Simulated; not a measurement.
# RbH (model cell, started as NiAs type): phonons and vibrational spectra, part 3 of 3

Task: relax RbH (model cell, started as NiAs type), then find its harmonic phonons.

DFT PBEsol, scalar-relativistic, plane waves, PAW.

So far. Step 4 (Tight relaxation): The forces vanish by symmetry and the pressure is -0.001 GPa, within the tolerances set. The cell now holds 25.98 Å³/atom. Step 5 (Linear response at the zone centre): Before it was imposed, the acoustic sum rule was missed by 2.6e-4 eV/Å² and the charge sum rule by 6.4e-4 e. Small misses are needed for a sound result but don't prove that mesh and cutoff are converged. The lowest optical mode is real, 36.1 cm⁻¹. The relaxed cell has a = 4.072, c = 7.236 Å (conventional setting).

The structure was built from a prototype and need not be the compound's stable phase.

## Step 6: Response at finite wavevector

The mesh has a single point along some directions, so zone-edge points there are not solved. Linear response on a 2×2×1 q mesh gives force constants as far as a supercell of that size would, and the tensors from the zone-centre run are typed in so that the long-range dipole term is interpolated apart.

input.yaml

```yaml
crystal:
  lattice:
    - [4.071905988, 0.0, 0.0]
    - [-2.035952994, 3.5263740275, 0.0]
    - [0.0, 0.0, 7.2361707395]
  atoms:
    - { symbol: Rb, position: [0.0, 0.0, 0.0] }
    - { symbol: Rb, position: [0.0, 0.0, 0.5] }
    - { symbol: H, position: [0.3333333333, 0.6666666667, 0.25] }
    - { symbol: H, position: [0.6666666667, 0.3333333333, 0.75] }
kpoints:
  mp_grid: { grid: [6, 6, 4] }
hamiltonian:
  xc: pbesol
scf:
  occupations: { method: fixed }
output:
  eigenvalues: true
phonons:
  method: dfpt
  qmesh: [2, 2, 1]
  temperatures: { t_max: 1000, t_step: 50 }
  qpath:
    path:
      - [[0.0, 0.0, 0.0], [0.5, 0.0, 0.0], [0.33333333, 0.33333333, 0.0], [0.0, 0.0, 0.0], [0.0, 0.0, 0.5], [0.5, 0.0, 0.5], [0.33333333, 0.33333333, 0.5], [0.0, 0.0, 0.5]]
      - [[0.5, 0.0, 0.5], [0.5, 0.0, 0.0]]
      - [[0.33333333, 0.33333333, 0.5], [0.33333333, 0.33333333, 0.0]]
    npoints: 10
  non_analytic_term:
    high_frequency_dielectric_tensor: [[2.9489, 0.0, 0.0], [0.0, 2.9489, 0.0], [0.0, 0.0, 2.9831]]
    born_effective_charges:
      - { species: Rb, tensor: [[1.0258, 0.0, 0.0], [0.0, 1.0258, 0.0], [0.0, 0.0, 1.04]] }
      - { species: Rb, tensor: [[1.0258, 0.0, 0.0], [0.0, 1.0258, 0.0], [0.0, 0.0, 1.04]] }
      - { species: H, tensor: [[-1.0258, 0.0, 0.0], [0.0, -1.0258, 0.0], [0.0, 0.0, -1.04]] }
      - { species: H, tensor: [[-1.0258, 0.0, 0.0], [0.0, -1.0258, 0.0], [0.0, 0.0, -1.04]] }
    source: "zone-centre run at this cell"
```

On the command line:

```bash
dft run input.yaml --threads 4 --pin off --max-ram 7168MiB --backend cpu --events-out ev --progress --plain --runs-dir out
```

Numbers of over 12 decimals in the logs are rounded to 6 here.

What it wrote:

```text
Warning: phonons: the dynamical matrix that this run interpolates holds no multipole term above the dipole-dipole one, and a site of this crystal is no centre of inversion, so its interpolated transverse optical and acoustic branches and sound speeds can stay off near Gamma, and the density of states and the thermodynamics with them. What a run solves at a wave vector of phonons.qpoints, Gamma apart, where the deck admits one, is free of this, and under fd what a larger phonons.supercell samples
[...]
Crystal: 4 atoms, lattice volume = 103.905 Å³
Basis set: ecut = 420 eV, 2005 PW (Γ), exchange–correlation on 60×60×100 points (8 copies of the dense FFT grid, shifted against one another)
Bands: 14, of which v1, the nominal top of the filled ones, is band 10 counted from 1 (9 counted from 0)
Symmetry: 24 space group operations
k-points: 21 of 144
[...]
SCF iter   1: F=—  HF=-6465.826191 eV  |F-HF|=—  |Δ(HF+E_count)|=         —  Δρ=4.67e-3  dr2=2.33e-2  ethr=1.77e-3  ⟨swp⟩=5.4  Hψ=1498  notcnv=0  defer=39
[...]
SCF iter   8: F=-6465.819239 eV  HF=-6465.819239 eV  |F-HF|=5.46e-12  |Δ(HF+E_count)|=  9.09e-11  Δρ=3.99e-8  dr2=1.19e-12  ethr=1.00e-12  ⟨swp⟩=9.3  Hψ=1954  notcnv=0
SCF 1 converged in 8 iterations: F = -6465.819239 eV  dr2 = 1.19e-12
[...]
NSCF: frozen V_eff on 21 k-points
[...]
DFPT response loops at q = (0, 0, 0) (fractional): preconditioner auto → Resta (q_TF=auto, 2.073 Å⁻¹)  ε∞=4.7 (no band partly filled); β = 1.00, the filter's whole step (`scf.mixing.beta` (0.50) is not read by the response loops at its default; to damp them type it under 1.00, their step now; it binds the ground state too); Broyden in place of MSR1
[...]
SCF converged after 8 iterations
Free energy (F): -6465.819239 eV
[...]
Internal energy: -6465.819239 eV  (E = F + TS)
E sigma→0 (E₀):  -6465.819239 eV
Fermi energy:    2.526674 eV
[...]
--- Band table (eV; the first three rows and the last of 21) ---
  k-point 0: bands = [... 6 lower, -7.5298, -7.4248, 0.4605, 2.3272, 5.3027, 7.5492, 8.8873, 8.8873]
  k-point 1: bands = [... 6 lower, -7.5444, -7.5444, 0.6841, 1.9486, 5.8121, 7.4959, 9.0169, 9.0169]
  k-point 2: bands = [... 6 lower, -7.5793, -7.5793, 1.2559, 1.2559, 6.8110, 6.8110, 9.3718, 9.3718]
  k-point 20: bands = [... 6 lower, -7.8089, -7.8089, 2.1722, 2.1722, 6.4826, 6.4826, 8.5779, 8.5779]
--- Phonons (Γ-DFPT): 4 representative perturbations + reference (Σ response iterations 12) ---
  ASR residual: 4.668e-5 → 0.000e0 eV/Å²; symmetrization residual: 1.107e-7 eV/Å²
  ASR residual per site (eV/Å²): 4.67e-5 4.67e-5 1.05e-5 1.05e-5
[...]
--- Phonons (arbitrary-q DFPT): 2 irreducible q on the 2×2×1 mesh ---
  q = [0.0000, 0.0000, 0.0000] (star 1, of the zone-centre solve; hermiticity 1.02e-7, symmetrization 3.80e-14): -0.00 -0.00 0.00 36.14 36.14 106.98 412.77 412.77 451.71 472.85 472.85 737.94
  q = [0.0000, -0.5000, 0.0000] (star 3, 6 solved perturbations in 258 linear systems a pass and spin channel, the states on 47 of 144 k-point pairs; hermiticity 3.61e-7, symmetrization 2.55e-14): 40.06 44.21 46.79 76.44 88.13 93.32 460.52 488.88 509.44 539.72 565.32 700.16
  sum rule: each row above includes the acoustic sum rule's correction from the zone centre's row sums; it moved no ω² by more than (1.69 cm⁻¹)²
  mesh force constants: q→R imaginary residual 8.16e-18; ASR residual 4.668e-5 → 0.000e0 eV/Å²; symmetrization residual 2.442e-15 eV/Å²
  interpolated dispersion: 94 rows × 12 modes
  density of states and harmonic sums: on the 18×18×9 q-mesh, interpolated from the force constants of a 2×2×1 supercell (with the dipole–dipole term of supplied tensors)
  largest difference from the sums on the solved wave vectors: F 1.57e-1 eV, S 2.23e-4 and C_V 6.33e-5 eV/K
  zero-point energy: 0.225687 eV/cell   skipped modes (ω ≤ 0): 3   left out of the sums: 8.57e-5 of the cell's modes: C_V's classical limit lies that fraction below 3 k_B per atom; for a crystal, a wire or a layer, F and S can be off by more, and a phonons.interpolated_qmesh denser along its periods is the remedy for the sampling
```

It took 6 s on 4 threads of AMD EPYC 9R45, shared host; peak memory 0.66 GiB.

Numbers from this step:

- sum-rule residual before enforcement: 4.67e-5 eV/Å²
- lowest mode on the q mesh (acoustic modes at Γ apart): 36.14 cm⁻¹
- highest frequency at a solved wavevector (no LO-TO term at Γ): 737.9 cm⁻¹

Frequencies (cm⁻¹) solved at each irreducible wavevector; negative means imaginary. Frequencies by wavevector, by row:

```
q in reciprocal lattice units  star  mode 1  mode 2  mode 3  mode 4  mode 10  mode 11  mode 12
                        0 0 0     1       0       0       0    36.1    472.9    472.9    737.9
                     0 -0.5 0     3    40.1    44.2    46.8    76.4    539.7    565.3    700.2
```

Symmetry leaves 2 wavevectors to solve. The lowest mode among them, the acoustic zeros apart, lies at Γ and is real, 36.1 cm⁻¹.

## Step 7: Isotope substitution

An isotope changes the mass and not the force constants, so no new electronic calculation is needed; the shifts show which modes move this element.

The same force constants with the mass of H changed from 1.008 to 2.014 u (phonopy, no LO-TO term). Both lists are sorted by frequency; levels can cross, so a row need not hold one and the same mode. Modes under 3 cm⁻¹ are left out. Isotope shifts, by row:

```
       q  rank  natural mass (cm⁻¹)  changed mass (cm⁻¹)
   0 0 0     4                36.14                36.14
   0 0 0     5                36.14                36.14
   0 0 0     6                  107                  107
   0 0 0     7                412.8                293.7
   0 0 0     8                412.8                293.7
   0 0 0     9                451.7                321.4
   0 0 0    10                472.9                334.5
   0 0 0    11                472.9                334.5
   0 0 0    12                737.9                  522
0 -0.5 0     1                40.06                40.04
0 -0.5 0     2                44.21                44.09
0 -0.5 0     3                46.79                46.79
0 -0.5 0     4                76.44                76.41
0 -0.5 0     5                88.13                88.05
0 -0.5 0     6                93.32                93.32
0 -0.5 0     7                460.5                326.7
0 -0.5 0     8                488.9                345.9
0 -0.5 0     9                509.4                360.8
0 -0.5 0    10                539.7                381.8
0 -0.5 0    11                565.3                400.3
0 -0.5 0    12                700.2                495.3
```

A mode of this element alone would shift by -29.26 %. The highest zone-centre frequency without the field goes from 737.9 to 522.0 cm⁻¹ (-29.3 %). The product of the frequency ratios over all optical modes at Γ is 0.128; the product rule, (m/m′)^(3k/2) (M′/M)^(3/2) with k = 2 such atoms and M the mass of the cell, gives 0.128.

## Step 8: Results

```json
{"space group after relaxation (within 0.01 Å)": "P6_3/mmc", "volume per atom": "26.0 Å³", "gap on the k-mesh": "2.73 eV", "highest optical mode at the zone centre (no LO-TO term)": "738 cm⁻¹", "top of the zone-centre spectrum with the field": "741 cm⁻¹", "lowest optical zone-centre mode": "36.1 cm⁻¹", "mean high-frequency dielectric constant": "2.96", "mean static dielectric constant": "8.55", "largest Born charge (third of the trace)": "1.03 e", "lowest mode on the q mesh (acoustic modes at Γ apart)": "36.1 cm⁻¹", "imaginary modes on the 2×2×1 q mesh": "none"}
```

What this shows: The structure is a minimum as far as tested: no mode is imaginary at the 2 irreducible wavevectors of the 2×2×1 mesh, and the softest away from the acoustic zeros lies at 36 cm⁻¹. Without the field, the optical modes at Γ span 36 to 738 cm⁻¹. The highest mode in this list at Γ, 737.9 cm⁻¹, is mostly motion of H (100 % of the kinetic energy). With the macroscopic field of the longitudinal modes the top of the zone-centre spectrum lies at 741 cm⁻¹, against 738 cm⁻¹ without it. Lattice motion raises the mean dielectric constant from 2.960 to 8.555. The strongest infrared line is at 413 cm⁻¹. Averaged over orientations, the strongest Raman line at 532 nm and 300 K is at 473 cm⁻¹. The q mesh is too sparse to interpolate, so only the solved wavevectors are given. The program warns that the interpolation holds no quadrupole term, so branches close to Γ can be off in this crystal. The starting cell was built on a prototype and not taken from a measurement, so the phase need not exist. These are harmonic frequencies at zero temperature: anharmonic shifts, linewidths and thermal expansion are left out.

[Logs are printed without paths, hosts, clocks, repeated set-up lines and the standing remarks that a program may print on its own settings, such as how far it seeks lower states.]

[Hosts, paths, dates, database ids (printed as entryN), source tags and the programs' standing remarks are cut or masked in the printed files.]
